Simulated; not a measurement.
## Ge2H (hydrogen-terminated (111) film, 4 layers): the gap up the ladder of methods

Aim: the gap of Ge2H (hydrogen-terminated (111) film, 4 layers) at several levels of theory on one structure, with the time that each takes.

Main program and level: unnamed code; density functionals, hybrids and G0W0, plane waves, PAW.

This is a report of a sequence of runs, with most program output left out.

## 1. The starting structure

The cell holds 6 atoms: 4 Ge and 2 H. Cell: a = 4.001 Å, b = 4.001 Å, c = 37.400 Å, α = 90.0°, β = 90.0°, γ = 120.0°. It derives from Ge. Vacuum lies along c.

The structure was relaxed with PBEsol (ions only). The runs that relaxed it are not among those shown. The Coulomb interaction is cut off across the vacuum.

The logs state that the PAW files were generated under PBE.

## 2. PBEsol on the 6×6×1 mesh

Levels along a band path and on the mesh show where this functional puts the band edges.

This step: DFT, PBEsol, plane waves, PAW; PAW set soft_1.

input.yaml

```yaml
crystal:
  lattice:
    - [4.000810168, 0.0, 0.0]
    - [-2.000405084, 3.4648032412, 0.0]
    - [0.0, 0.0, 37.4]
  atoms:
    - { symbol: Ge, position: [0.3333333333, 0.6666666667, 0.4465588869] }
    - { symbol: Ge, position: [0.0, 0.0, 0.4674390571] }
    - { symbol: Ge, position: [0.0, 0.0, 0.5325609429] }
    - { symbol: Ge, position: [0.6666666667, 0.3333333333, 0.5534411131] }
    - { symbol: H, position: [0.3333333333, 0.6666666667, 0.405070777] }
    - { symbol: H, position: [0.6666666667, 0.3333333333, 0.594929223] }
  periodic: [true, true, false]
kpoints:
  mp_grid: { grid: [6, 6, 1] }
  band_path:
    path:
      - [0, 0, 0]
      - [0.5, 0, 0]
      - [0.3333333333333, 0.3333333333333, 0]
      - [0, 0, 0]
    npoints: 10
hamiltonian:
  xc: pbesol
  pseudopotentials: { kind: paw, paw: { folder: soft_1 }, xc_functional: pbe }
scf:
  occupations: { method: fermi_dirac, width: 0.02 }
  n_extra_bands: 6
output:
  eigenvalues: true
  forces: true
  stress: true
  write_density: true
  write_potential: true
  elf: true
  volumetric_format: npy
```

On the command line:

```
$ dft run input.yaml --threads 3 --pin off --max-ram 92160MiB --backend cuda --events-out ev --progress --plain --runs-dir out --devices 1 --max-vram 13GiB
```

Elapsed: 18 s, on 1 × NVIDIA H100 80GB HBM3 (shared by 6 runs) with 3 threads of AMD EPYC 7R13 (Zen 3), shared host; peak memory 1.1 GiB.

This step gave:

```
filled bands                    : 29
gap                             : 0.7109 eV
valence top at                  : Γ
conduction bottom at            : Γ
least direct gap                : 0.7109 eV
cell height                     : 37.40 Å
thickness between outer atoms   : 7.101 Å
ionisation potential (top face) : 4.542 eV
electron affinity (top face)    : 3.831 eV
```

Over mesh and path the gap is 0.711 eV, direct, at k = Γ. The program's warnings for this run: xc potential rough in thin density.

## 3. PBEsol+SOC on the 6×6×1 mesh

This run has two-component orbitals with spin-orbit coupling.

This step: DFT, PBEsol with spin-orbit coupling, plane waves, PAW; PAW set soft_1.

Edit input.yaml of step 2 so:

```diff
@@ -16,14 +16,13 @@
   band_path:
-    path:
-      - [0, 0, 0]
-      - [0.5, 0, 0]
-      - [0.3333333333333, 0.3333333333333, 0]
-      - [0, 0, 0]
-    npoints: 10
+    path: [[0.0, 0.0, 0.0], [0.5, 0.0, 0.0], [0.3333333333, 0.3333333333, 0.0]]
+    npoints: 1
 hamiltonian:
   xc: pbesol
-  pseudopotentials: { kind: paw, paw: { folder: soft_1 }, xc_functional: pbe }
+  pseudopotentials: { kind: paw_fr, paw: { folder: soft_1 }, xc_functional: pbe }
 scf:
   occupations: { method: fermi_dirac, width: 0.02 }
-  n_extra_bands: 6
+  n_extra_bands: 12
+magnetization:
+  noncollinear: true
+  spin_orbit: true
 output:
@@ -32,5 +31 @@
   stress: true
-  write_density: true
-  write_potential: true
-  elf: true
-  volumetric_format: npy
```

Run time: 12 s. Hardware: 1 × NVIDIA H100 80GB HBM3 (shared by 6 runs) with 3 threads; peak memory 1.1 GiB.

Numbers from this step:

| Item | Value |
| --- | --- |
| gap | 0.6148 eV |
| valence top at | Γ |
| conduction bottom at | Γ |
| least direct gap | 0.6148 eV |
| cell height | 37.40 Å |
| thickness between outer atoms | 7.101 Å |
| ionisation potential (top face) | 4.445 eV |
| electron affinity (top face) | 3.830 eV |

Over mesh and listed points the gap is 0.615 eV, direct, at k = Γ. PBEsol+SOC against PBEsol: 0.615 − 0.711 = −0.096 eV, with the same mesh, set of files (read in its fully relativistic form for the spin-orbit run) and cutoff, and both edges at the same k points. The spin-orbit run sees mesh and listed points alone, so its gap is an upper bound: the coupling can move an edge off these points, and the change over the zone, its sign included where it is small, is not known.

## 4. HSE06 on the 6×6×1 mesh

HSE06 mixes in a quarter of exact exchange at short range.

This step: DFT, HSE06, plane waves, PAW; PAW set soft_1.

input.yaml, the sections that differ from step 3:

```yaml
hamiltonian:
  xc: hse06
  pseudopotentials: { kind: paw, paw: { folder: soft_1 } }
scf:
  occupations: { method: fixed }
  n_extra_bands: 6
output:
  eigenvalues: true
# crystal, kpoints: as in step 3
# magnetization: removed
```

Run time: 54 s. Hardware: 1 × NVIDIA H100 80GB HBM3 (shared by 6 runs) with 3 threads; peak memory 1.7 GiB.

This step gave:

```yaml
gap: 1.438 eV
valence_top_at: Γ
conduction_bottom_at: Γ
least_direct_gap: 1.438 eV
ionisation_potential_top_face: 4.911 eV
electron_affinity_top_face: 3.473 eV
exact_exchange_fraction: 0.25
```

Over mesh and listed points the gap is 1.438 eV, direct, at k = Γ. HSE06 against PBEsol: 1.438 − 0.711 = +0.727 eV, with the same mesh, files and cutoff, and both edges at the same k points.

## 5. G0W0@PBEsol, 6×6×1 mesh, 764 empty bands, screening to 75 eV, PAW set soft_1 files

G0W0 replaces the xc potential by a self-energy built once from the orbitals of the start. Levels are corrected in the window of bands that the input names, at points of the mesh.

This step: G0W0 on PBEsol, plane waves, PAW; PAW set soft_1.

Edit input.yaml of step 4 so:

```diff
@@ -15,12 +15,13 @@
   mp_grid: { grid: [6, 6, 1] }
-  band_path:
-    path: [[0.0, 0.0, 0.0], [0.5, 0.0, 0.0], [0.3333333333, 0.3333333333, 0.0]]
-    npoints: 1
 hamiltonian:
-  xc: hse06
-  pseudopotentials: { kind: paw, paw: { folder: soft_1 } }
+  xc: pbesol
+  pseudopotentials: { kind: paw, paw: { folder: soft_1 }, xc_functional: pbe }
 scf:
   occupations: { method: fixed }
-  n_extra_bands: 6
-output:
-  eigenvalues: true
+  convergence: { dr2_threshold: 1.0e-10 }
+gw:
+  n_empty_bands: 764
+  ecut_chi: 75.0
+  qp_bands: [v2, c2]
+  qp_kpoints: band_edges
+  screening: { model: contour_deformation }
```

Wall time 61 s (1 × NVIDIA H100 80GB HBM3 (shared by 6 runs) with 3 threads); peak memory 3 GiB.

Numbers from this step:

| Item | Value |
| --- | --- |
| bands summed | 793 |
| plane waves in the screening matrix | 755 |
| G0W0 gap over the corrected points | 1.515 eV |
| k of the valence top | 0, 0, 0 |
| k of the conduction bottom | 0, 0, 0 |
| starting gap on the mesh | 0.7109 eV |
| Z at the valence top | 0.7160 |
| Z at the conduction bottom | 0.7223 |
| least direct G0W0 gap over the corrected points | 1.515 eV |

Over 4 of 7 irreducible mesh points the G0W0 gap is 1.515 eV, direct, at k = Γ. The PBEsol gap of this run on the mesh is 0.711 eV. The two states that bound the G0W0 gap lie that far apart at the start, so the correction of the gap is 1.515 − 0.711 = +0.804 eV. The program marks 1 of the 16 corrected levels as in doubt (Σc rises), neither edge state among them.

## 6. All levels together

Each gap is the least one over the points named; times are wall times on shared hosts, not benchmarks. A G0W0 time includes the run's own self-consistent start. Runs with listed points see these and the mesh alone, so an edge that moves elsewhere is missed. Rows marked * are further runs, not shown as steps, whose inputs differ from the G0W0 step on the same start in the columns given; solver thresholds can differ too.

```tsv
level	mesh	files, cutoff	bands summed, screening	points	gap (eV)	valence top	conduction bottom	least direct gap (eV)	time
PBEsol	6×6×1	soft_1 PAW, 420 eV	-	mesh and path	0.711	Γ	Γ	0.711	18 s
PBEsol+SOC	6×6×1	soft_1 PAW, 420 eV	-	mesh and listed points	0.615	Γ	Γ	0.615	12 s
HSE06	6×6×1	soft_1 PAW, 420 eV	-	mesh and listed points	1.438	Γ	Γ	1.438	54 s
G0W0@PBEsol*	6×6×1	soft_1 PAW, 420 eV	338, 41 eV	4 of 7 irreducible mesh points	1.404	Γ	Γ	1.404	25 s
G0W0@PBEsol	6×6×1	soft_1 PAW, 420 eV	793, 75 eV	4 of 7 irreducible mesh points	1.515	Γ	Γ	1.515	61 s
```

## 7. Summary of results

- PBEsol, over mesh and path: 0.711 eV
- PBEsol+SOC, over mesh and listed points: 0.615 eV
- HSE06, over mesh and listed points: 1.438 eV
- G0W0@PBEsol (793 bands, 6×6×1), over 4 of 7 irreducible mesh points: 1.515 eV
- known limits: finite bands, screening cutoff and k mesh; no spin-orbit coupling in G0W0

The rows run from 0.615 eV (PBEsol+SOC) to 1.515 eV (G0W0@PBEsol (793 bands, 6×6×1)). They differ in bands and screening cutoff of G0W0 and the points over which the gap was sought as well as in level, so only pairs that share these are like for like. PBEsol+SOC against PBEsol: 0.615 − 0.711 = −0.096 eV, with the same mesh, set of files (read in its fully relativistic form for the spin-orbit run) and cutoff, and both edges at the same k points. The spin-orbit run sees mesh and listed points alone, so its gap is an upper bound: the coupling can move an edge off these points, and the change over the zone, its sign included where it is small, is not known. HSE06 against PBEsol: 1.438 − 0.711 = +0.727 eV, with the same mesh, files and cutoff, and both edges at the same k points. G0W0@PBEsol (793 bands, 6×6×1) moves the gap of its own start on the mesh by 1.515 − 0.711 = +0.804 eV, between the same two levels. Both edges that PBEsol shows over mesh and path lie at k points where levels were corrected. Levels at other points were not corrected, so a lower G0W0 gap elsewhere in the zone is not ruled out. What spin-orbit coupling does to the G0W0 levels was not computed, so no sum with the G0W0 gap is formed. For G0W0@PBEsol: from 338 bands and 41 eV to 793 bands and 75 eV the gap moves by 1.515 − 1.404 = +0.111 eV; bands and screening cutoff rise together, so their parts are not told apart. Two runs can't test a law of convergence, so the limit is not known. For G0W0@PBEsol (793 bands, 6×6×1): the program marks 1 of the 16 corrected levels as in doubt (Σc rises), neither edge state among them. The G0W0 runs are scalar-relativistic. No pair of G0W0 runs that differ in the mesh alone is shown (6×6×1 is a supercell whose nearest images lie 24 Å apart), so the error from the mesh is not known here. G0W0 is shown with one set of atomic data (soft_1 PAW), so the error from the files is not known here.

[Paths, hosts, dates, memory and timing lines, banners, echoed tables and standing remarks are left out of the program output.]

[Logs are printed without paths, hosts, clocks, repeated set-up lines and the standing remarks that a program may print on its own settings, such as how far it seeks lower states.]

[Runs of the session that timed out or met a known fault of the program may be left out.]

[Cells called generated may have been cut or substituted from an entry of the Crystallography Open Database or the Materials Project.]

[Hosts, paths, dates, database ids (printed as entryN), source tags and the programs' standing remarks are cut or masked in the printed files.]
